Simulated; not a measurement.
# HfB2/AlN/NbN: conductance for both polarities, part 3 of 6

Wanted: the change of resistance of HfB2/AlN/NbN with the barrier's polarity. The lower electrode is HfB2 AlB2(0001), the upper one NbN rock salt(111); the barrier is AlN zinc blende(111) (whole bilayers). In the first transport cell, after relaxation, the nearest pair of electrode and barrier is B–N at 1.61 Å, along the normal, at the lower face and Nb–Al at 3.17 Å, at a slant, at the upper one. All share a net of side 3.15 Å, which strains the lower electrode by +0.0 %, the upper one by +0.8 % and the barrier by +1.2 %, against typed lattice constants near PBE's. The first steps treat the bulk electrodes alone.

PBE DFT, plane waves, PAW files (the session's first sound run).

So far. Step 4 (Relaxation, box 37.1 Å, polarity N face on the lower …): The largest force component on a free atom ends at 0.037 eV/Å. At one or more of this run's solves the program warned of density in the dipole ramp over its bound, where dipole, forces and levels can be off.

### Step 5. T(E) of the junction, polarity N face on the lower electrode, gap between the electrodes 12.69 Å

This step: PBE DFT, plane waves, PAW files; ballistic transmission by layer matching between semi-infinite leads.

System of this step: HfB2/AlN/NbN. The cell holds 46 atoms: 16 B, 7 Hf, 11 N, 4 Al and 8 Nb. Cell: a = 3.150 Å, b = 3.150 Å, c = 68.588 Å, α = 90.0°, β = 90.0°, γ = 120.0°. Regions: left electrode, 23 atoms (16 B and 7 Hf); barrier, 8 atoms (4 N and 4 Al); right electrode, 15 atoms (8 Nb and 7 N). Vacuum lies along c.

The relaxed core is set between ideal electrode layers (this cell holds 8 atomic planes between the electrodes; where that differs from the relaxed slab, whole periods were copied in or cut out without a new relaxation), which the solver continues as semi-infinite leads. A wide energy window on a coarse mesh (12×12) shows where the Fermi level lies against the barrier's bands; the projected density of states shows how far the metals' states reach in.

File input.yaml:

```yaml
crystal:
  lattice:
    - [3.15, 0.0, 0.0]
    - [-1.575, 2.7279800219, 0.0]
    - [0.0, 0.0, 68.5877624131]
  atoms:
    - { symbol: B, position: [0.33333333, 0.66666667, 0.1020590227] }
    - { symbol: B, position: [0.66666667, 0.33333333, 0.1020590227] }
    - { symbol: Hf, position: [0.0, 0.0, 0.1274664751] }
    - { symbol: B, position: [0.33333333, 0.66666667, 0.1528739276] }
    - { symbol: B, position: [0.66666667, 0.33333333, 0.1528739276] }
    - { symbol: Hf, position: [0.0, 0.0, 0.17828138] }
    - { symbol: B, position: [0.33333333, 0.66666667, 0.2036888324] }
    - { symbol: B, position: [0.66666667, 0.33333333, 0.2036888324] }
    - { symbol: Hf, position: [0.0, 0.0, 0.2290962849] }
    - { symbol: B, position: [0.33333333, 0.66666667, 0.2545037373] }
    - { symbol: B, position: [0.66666667, 0.33333333, 0.2545037373] }
    - { symbol: Hf, position: [0.0, 0.0, 0.2799111897] }
    - { symbol: B, position: [0.33333333, 0.66666667, 0.3053186422] }
    - { symbol: B, position: [0.66666667, 0.33333333, 0.3053186422] }
    - { symbol: Hf, position: [0.0, 0.0, 0.3307260946] }
    - { symbol: B, position: [0.33333333, 0.66666667, 0.356133547] }
    - { symbol: B, position: [0.66666667, 0.33333333, 0.356133547] }
    - { symbol: Hf, position: [0.0, 0.0, 0.3815409995] }
    - { symbol: B, position: [0.33333333, 0.66666667, 0.4069484519] }
    - { symbol: B, position: [0.66666667, 0.33333333, 0.4069484519] }
    - { symbol: Hf, position: [0.0, 0.0, 0.4323559044] }
    - { symbol: B, position: [0.33333333, 0.66666667, 0.4591475842] }
    - { symbol: B, position: [0.66666667, 0.33333333, 0.452477621] }
    - { symbol: "N", position: [0.33333333, 0.66666667, 0.4825993134] }
    - { symbol: Al, position: [0.66666667, 0.33333333, 0.4913218796] }
    - { symbol: "N", position: [0.66666667, 0.33333333, 0.5190241037] }
    - { symbol: Al, position: [0.0, 0.0, 0.5282514087] }
    - { symbol: "N", position: [0.0, 0.0, 0.5559560761] }
    - { symbol: Al, position: [0.33333333, 0.66666667, 0.5651558832] }
    - { symbol: "N", position: [0.33333333, 0.66666667, 0.5928941007] }
    - { symbol: Al, position: [0.66666667, 0.33333333, 0.6029398908] }
    - { symbol: Nb, position: [0.0, 0.0, 0.6408126864] }
    - { symbol: "N", position: [0.33333333, 0.66666667, 0.6581803042] }
    - { symbol: Nb, position: [0.66666667, 0.33333333, 0.6766234329] }
    - { symbol: "N", position: [0.0, 0.0, 0.6950665616] }
    - { symbol: Nb, position: [0.33333333, 0.66666667, 0.7135096903] }
    - { symbol: "N", position: [0.66666667, 0.33333333, 0.731952819] }
    - { symbol: Nb, position: [0.0, 0.0, 0.7503959477] }
    - { symbol: "N", position: [0.33333333, 0.66666667, 0.7688390764] }
    - { symbol: Nb, position: [0.66666667, 0.33333333, 0.7872822051] }
    - { symbol: "N", position: [0.0, 0.0, 0.8057253338] }
    - { symbol: Nb, position: [0.33333333, 0.66666667, 0.8241684625] }
    - { symbol: "N", position: [0.66666667, 0.33333333, 0.8426115912] }
    - { symbol: Nb, position: [0.0, 0.0, 0.8610547199] }
    - { symbol: "N", position: [0.33333333, 0.66666667, 0.8794978486] }
    - { symbol: Nb, position: [0.66666667, 0.33333333, 0.8979409773] }
kpoints:
  mp_grid: { grid: [12, 12, 1] }
scf:
  occupations: { method: fermi_dirac, width: 0.1 }
  max_iter: 150
hamiltonian:
  xc: pbe
output:
  transmission:
    kmesh: [12, 12]
    e_range: [-2.5, 2.5]
    de: 0.1
    leads: [[9, 12], [38, 40]]
  dos: { projected: true, e_range: [-6, 5], de: 0.05 }
  write_potential: true
  write_density: true
  volumetric_format: npy
  elf: true
```

Launch:

```bash
$ dft run input.yaml --threads 4 --pin off --max-ram 12288MiB --backend cpu --events-out ev --progress --plain --runs-dir out
```

Numbers of over 12 decimals in the logs are rounded to 6 here.

The program printed:

```text
[...]
Crystal: 46 atoms, lattice volume = 589.384 Å³
Basis set: ecut = 420 eV, 11401 PW (Γ)
Bands: 247, of which v1, the nominal top of the filled ones, is band 201 counted from 1 (200 counted from 0)
Symmetry: 6 space group operations
[...]
k-points: 19 of 144 (time reversal used)
[...]
SCF iter   1: F=—  HF=-155377.026868 eV  |F-HF|=—  |Δ(HF+E_count)|=         —  Δρ=9.53e-3  dr2=6.16e1  ethr=1.77e-3  ⟨swp⟩=7.5  Hψ=20966  notcnv=0  defer=102
[...]
SCF iter  11: F=-155376.632053 eV  HF=-155376.632053 eV  |F-HF|=3.20e-8  |Δ(HF+E_count)|=   5.72e-8  Δρ=1.81e-6  dr2=5.15e-8  ethr=2.49e-11  ⟨swp⟩=17.2  Hψ=22092  notcnv=0
SCF 1 converged in 11 iterations: F = -155376.632053 eV  dr2 = 5.15e-8
[...]
transmission: 117 of 1140 steps passed
transmission: 229 of 1140 steps passed
[...]
transmission: 1140 of 1140 steps passed
WARN: The output density's exchange-correlation potential varies sharply where the density is thin. Do not read a vacuum level from v_tot or v_xc, or from such a field of the output density. On a cell that repeats whose density bears no net charge and no dipole along the vacuum's axis use v_es (v_loc + v_h of the components); under efield.dipole_correction with no amplitude use v_es + v_field, which holds any externa [...]
SCF converged after 11 iterations
Free energy (F): -155376.632053 eV
[...]
Internal energy: -155376.196640 eV  (E = F + TS)
E sigma→0 (E₀):  -155376.414347 eV
Entropy (-TS):   -0.435413 eV (-9.465 meV/atom)
Fermi energy:    13.413908 eV
[...]
--- Band table (eV; the first three rows and the last of 19) ---
  k-point 0: bands = [... 197 lower, 12.9130, 12.9130, 13.3353, 13.3988, 13.3988, 13.4910, 13.5278, 13.5278, ... 42 higher]
  k-point 1: bands = [... 197 lower, 12.8686, 12.9947, 13.0508, 13.1962, 13.2687, 13.3794, 13.5022, 13.5462, ... 42 higher]
  k-point 2: bands = [... 197 lower, 12.7876, 12.8247, 12.8691, 12.9041, 13.1068, 13.2983, 13.4220, 13.5158, ... 42 higher]
  k-point 18: bands = [... 197 lower, 13.1016, 13.1091, 13.4798, 13.6532, 13.6840, 13.7739, 13.7739, 13.9578, ... 42 higher]
--- Transmission ---
  basis      : 73 plane waves across, 60 finite elements along
  points     : 19, standing for a mesh of 12 x 12
  energies   : 51 from -2.500000 to 2.500000 eV about the Fermi level, 0.100000 eV apart; the leads are filled to 0.000000 eV, and channels, transmission and decay are at 0.000000 eV
  crystal 0  : B2Hf1, at the sites [9, 12], period 3.4853 Å, over 24.40 Å; its Hamiltonian steps by up to 81.4 meV: too much for a lead, lay more layers or, if its atoms are ordered, name the step of that order
    offset         : up to 0.0000 Å between an atom of the period and one for which it stands
    channels       : 3.402778e-1 a spin
    conductance    : none, the energies end too early or step too widely for 300 K: set another output.transmission.e_range or a lower de, or, where they end at an eighth of basis.ecutwfc, a higher one
    slowest decay  : 0.0993 /Å at (0.2500, 0.1667)
  crystal 1  : Nb1N1, at the sites [38, 40], period 2.5299 Å, over 17.71 Å; its Hamiltonian steps by up to 32.9 meV: too much for a lead, lay more layers or, if its atoms are ordered, name the step of that order
[...]
channels       : 1.680556e0 a spin
[...]
slowest decay  : 0.0006 /Å at (0.2500, 0.1667)
  junction   : crystal 0 to crystal 1, 20.77 to 51.35 Å
    transmission   : 2.772678e-3 a spin
[...]
```

It took 4.9 min on 4 threads of Arm Neoverse V1, shared host; peak memory 4.9 GiB.

In the SCF lines HF is the Harris–Foulkes energy and dr2 the Hartree energy of the density residual, in eV; the loop may stop once dr2 is under the threshold and the program's other checks hold. Hψ counts applications of the Hamiltonian.

This run has no spin polarisation although its electron count is odd.

Numbers from this step:

```
free energy                                         : -155376.6321 eV
Fermi energy                                        : 13.41 eV
level to which the leads are filled                 : 0 eV from the Fermi level
transmission at the Fermi level (a spin, zone mean) : 0.002773
channels of the lower lead                          : 0.3403
channels of the upper lead                          : 1.681
potential step in the lower lead                    : 81.4 meV
potential step in the upper lead                    : 32.9 meV
```

One spin. Transmission, zone mean against energy, zero at the Fermi level:

energy (eV), transmission, zone mean and a bar:
```
    -2.50     0.0089 #####
    -2.40     0.0035 ##
    -2.20     0.0062 ####
    -2.10     0.0060 ###
    -2.00     0.0050 ###
    -1.80     0.0086 #####
    -1.70     0.0055 ###
    -1.60     0.0304 #################
    -1.40     0.0103 ######
    -1.30     0.0304 #################
    -1.10     0.0023 #
    -1.00     0.0016 #
    -0.90     0.0008 
    -0.70     0.0003 
    -0.60     0.0003 
    -0.50     0.0001 
    -0.30     0.0001 
    -0.20     0.0008 
    -0.10     0.0009 
     0.00     0.0028 ##
     0.10     0.0136 ########
     0.20     0.0005 
     0.30     0.0005 
     0.50     0.0003 
     0.60     0.0003 
     0.70     0.0003 
     0.90     0.0008 
     1.00     0.0008 
     1.10     0.0005 
     1.30     0.0006 
     1.40     0.0005 
     1.60     0.0006 
     1.70     0.0009 
     1.80     0.0016 #
     2.00     0.0013 #
     2.10     0.0021 #
     2.20     0.0044 ###
     2.30     0.0198 ###########
     2.40     0.0129 #######
     2.50     0.0524 ##############################
```

One spin. Open channels, zone mean against energy, zero at the Fermi level:

| energy (eV) | lower lead | upper lead |
| --- | --- | --- |
| -2.50 | 0.646 | 0.729 |
| -2.30 | 0.729 | 0.812 |
| -2.20 | 0.771 | 0.938 |
| -2.00 | 0.854 | 0.951 |
| -1.80 | 0.812 | 1.08 |
| -1.60 | 0.854 | 1.21 |
| -1.50 | 0.521 | 1.33 |
| -1.30 | 0.604 | 1.42 |
| -1.10 | 0.632 | 1.33 |
| -0.90 | 0.632 | 1.58 |
| -0.80 | 0.632 | 1.54 |
| -0.60 | 0.257 | 1.71 |
| -0.40 | 0.215 | 1.83 |
| -0.30 | 0.257 | 1.88 |
| -0.10 | 0.340 | 1.93 |
| 0.00 | 0.340 | 1.68 |
| 0.10 | 0.340 | 1.85 |
| 0.30 | 0.507 | 1.81 |
| 0.40 | 0.521 | 2.01 |
| 0.60 | 0.604 | 2.14 |
| 0.80 | 0.688 | 2.43 |
| 0.90 | 0.854 | 2.31 |
| 1.10 | 1.03 | 2.64 |
| 1.30 | 1.20 | 2.66 |
| 1.50 | 1.41 | 2.75 |
| 1.60 | 1.66 | 2.81 |
| 1.80 | 1.73 | 2.81 |
| 2.00 | 1.60 | 2.37 |
| 2.20 | 1.75 | 1.95 |
| 2.30 | 1.74 | 1.70 |
| 2.50 | 1.70 | 1.62 |

Transmission over k1 and k2. At 0.0000 eV from the Fermi level; zeros and values more than six decades under the largest are shown at that floor.

log10 of the mean of each cell; the least values stand at a floor. Values, 12 rows by 12 columns:
```
-7.5 -7.5 -7.5 -7.5 -7.5 -7.5 -7.5 -7.5 -2.4 -7.5 -7.5 -2.4
-1.5 -7.5 -7.5 -7.5 -6.6 -7.5 -7.5 -7.5 -1.5 -7.5 -7.5 -7.5
-7.5 -7.5 -7.5 -7.5 -7.5 -7.5 -7.5 -7.5 -7.5 -7.5 -7.5 -7.5
-1.5 -7.5 -6.6 -7.5 -7.5 -3.7 -7.5 -7.5 -6.6 -7.5 -1.5 -2.4
-7.5 -7.5 -7.5 -7.5 -3.7 -3.2 -3.2 -3.7 -7.5 -7.5 -7.5 -7.5
-7.5 -7.5 -7.5 -7.5 -7.5 -3.2 -3.5 -3.2 -7.5 -7.5 -7.5 -7.5
-7.5 -7.5 -7.5 -7.5 -7.5 -3.7 -3.2 -3.2 -3.7 -7.5 -7.5 -7.5
-1.5 -2.4 -1.5 -7.5 -6.6 -7.5 -7.5 -3.7 -7.5 -7.5 -6.6 -7.5
-7.5 -7.5 -7.5 -7.5 -7.5 -7.5 -7.5 -7.5 -7.5 -7.5 -7.5 -7.5
-1.5 -7.5 -7.5 -7.5 -1.5 -7.5 -7.5 -7.5 -6.6 -7.5 -7.5 -7.5
-7.5 -2.4 -7.5 -7.5 -2.4 -7.5 -7.5 -7.5 -7.5 -7.5 -7.5 -7.5
-7.5 -7.5 -1.5 -7.5 -1.5 -7.5 -7.5 -7.5 -1.5 -7.5 -1.5 -7.5
```
Columns: k1 (b1) from -0.5 to 0.417; rows upwards: k2 (b2) from -0.5 to 0.417.

Open channels of the lower lead over k1 and k2. At 0.0000 eV from the Fermi level.

Values, 12 rows by 12 columns:
```
0.00 0.00 0.00 0.00 0.00 0.00 0.00 0.00 1.00 0.00 0.00 1.00
1.00 0.00 0.00 0.00 2.00 0.00 0.00 0.00 1.00 0.00 0.00 0.00
0.00 0.00 0.00 0.00 0.00 0.00 0.00 0.00 0.00 0.00 0.00 0.00
1.00 0.00 2.00 0.00 0.00 2.00 0.00 0.00 2.00 0.00 1.00 1.00
0.00 0.00 0.00 0.00 2.00 1.00 1.00 2.00 0.00 0.00 0.00 0.00
0.00 0.00 0.00 0.00 0.00 1.00 1.00 1.00 0.00 0.00 0.00 0.00
0.00 0.00 0.00 0.00 0.00 2.00 1.00 1.00 2.00 0.00 0.00 0.00
1.00 1.00 1.00 0.00 2.00 0.00 0.00 2.00 0.00 0.00 2.00 0.00
0.00 0.00 0.00 0.00 0.00 0.00 0.00 0.00 0.00 0.00 0.00 0.00
1.00 0.00 0.00 0.00 1.00 0.00 0.00 0.00 2.00 0.00 0.00 0.00
0.00 1.00 0.00 0.00 1.00 0.00 0.00 0.00 0.00 0.00 0.00 0.00
0.00 0.00 1.00 0.00 1.00 0.00 0.00 0.00 1.00 0.00 1.00 0.00
```
Columns: k1 (b1) from -0.5 to 0.417; rows upwards: k2 (b2) from -0.5 to 0.417.

Open channels of the upper lead over k1 and k2. At 0.0000 eV from the Fermi level.

Ten even steps from '0' (0.00) to '9' (5.00):
```
224004222222
242424242202
404666640422
202666662022
244668866442
222668986622
224466886644
222026666620
422404666640
220224242424
222222240042
222422222422
```
Columns: k1 (b1) from -0.5 to 0.417; rows upwards: k2 (b2) from -0.5 to 0.417.

Projected DOS an atom over height of the atomic layer and energy from the Fermi level. Layers: B2 Hf B2 Hf B2 Hf B2 Hf B2 Hf B2 Hf B2 Hf B B N Al N Al N Al N Al Nb N Nb N Nb N Nb N Nb N Nb N Nb N Nb; projections on atoms miss part of the total, and the computed bands can run out at the top of the range; a column is the mean of 3 neighbouring layers, the last of those left over.

Ten even steps from '0' (0.00 states/eV) to '9' (1.46 states/eV), each cell a mean:
```
1323100121211
1323111143333
2324211152334
2424200032323
2424200033534
2323200065857
1323100096969
0222100074749
0101100053536
1101200052425
3000000042325
1101100032325
2211210241213
1212210131213
3323213220111
3434328311101
2333227300000
2445336300000
1222234201110
1222232113232
2222232134344
1111232379897
```
Columns: height of the atomic layer (Å) from 8.74 to 60.3 (not evenly spaced); rows upwards: energy from the Fermi level (eV) from -6 to 5.

ELF in the ca plane at fractional y = 0.333, with atoms of B and Al and N and Nb within 0.2 Å of it. It is the smooth field of the valence electrons, not physical close to the nuclei.

Values, 5 rows by 16 columns, each cell a mean:
```
0.28 0.39 0.59 0.46 0.32 0.61 0.49 0.28 0.21 0.63 0.79 0.32 0.22 0.26 0.17 0.37
0.50 0.58 0.17 0.53 0.58 0.24 0.34 0.09 0.04 0.78 0.48 0.37 0.04 0.07 0.09 0.07
0.29 0.40 0.58 0.47 0.33 0.59 0.49 0.28 0.21 0.63 0.77 0.32 0.21 0.24 0.18 0.37
0.23 0.23 0.59 0.30 0.24 0.47 0.42 0.52 0.52 0.20 0.44 0.24 0.65 0.58 0.32 0.66
0.24 0.24 0.59 0.30 0.26 0.46 0.41 0.52 0.53 0.19 0.42 0.24 0.66 0.59 0.32 0.67
```
Columns run along c (16.0 Å, from fractional 0.37 to 0.60 of the cell), rows up along a (3.1 Å). Atoms in or near the plane, at fractional coordinates: B at (0.41, 0.67), B at (0.45, 0.67), Al at (0.49, 0.67), N at (0.52, 0.67), Al at (0.60, 0.67).

Valence density in the ca plane at fractional y = 0.333, with atoms of B and Al and N and Nb within 0.2 Å of it. It is the smooth field of the valence electrons, not physical close to the nuclei.

Ten steps, logarithmic in the rise over the least value, from '0' (0.0 e/Å³) to '9' (5.0 e/Å³), each cell a mean:
```
35665321223221123332222233333346775433334566
57887420011100012211233233222369998532234688
58998520000000012100233322222479998532234799
56887420011110012211232233323368997532234688
34565321233321123432222233333446765433344455
12333222345432234443212245554444334444555433
01222223455432234442112346655543334555565433
12343222344432234443212245544444444444455444
```
Columns run along c (16.0 Å, from fractional 0.51 to 0.74 of the cell), rows up along a (3.1 Å). Atoms in or near the plane, at fractional coordinates: N at (0.52, 0.67), Al at (0.60, 0.67), Nb at (0.68, 0.67), N at (0.73, 0.67).

Electrostatic potential energy in the ca plane at fractional y = 0.333, with atoms of B and Al and N and Nb within 0.2 Å of it. With pseudopotentials it is smooth inside the atoms' cores, unlike the true potential.

Values in eV, 5 rows by 16 columns, each cell a mean:
```
  6   1  15  15  13  13   1   4  14  10  11 -22 -15  11   9  -3
-14 -24  16  16  14  11   2   2  15  14   9 -41 -33  11  12 -36
  5   0  15  15  13  13   1   4  14  11  10 -23 -16  11   9  -5
 14   7  11  11   7  14  12  13  11  -1   9   8   9   8  -2   9
 14   6  11  11   7  15  13  14  11  -2   9   9   9   8  -2  10
```
Columns run along c (16.0 Å, from fractional 0.51 to 0.74 of the cell; values clipped at the 3rd and 97th percentile), rows up along a (3.1 Å). Atoms in or near the plane, at fractional coordinates: N at (0.52, 0.67), Al at (0.60, 0.67), Nb at (0.68, 0.67), N at (0.73, 0.67).

At the Fermi level the transmission is 0.0028, as a zone mean for one spin on this coarse mesh. At the Fermi level the layers of this cell's barrier hold from 0.0042 to 0.14 states an eV and atom. In the worse lead the potential repeats within 81 meV, which the program flags as too much for a lead, so G carries that doubt.

(Part 3 of 6 ends here.)

[Logs are printed without paths, hosts, clocks, repeated set-up lines and the standing remarks that a program may print on its own settings, such as how far it seeks lower states.]

[Hosts, paths, dates, database ids (printed as entryN), source tags and the programs' standing remarks are cut or masked in the printed files.]
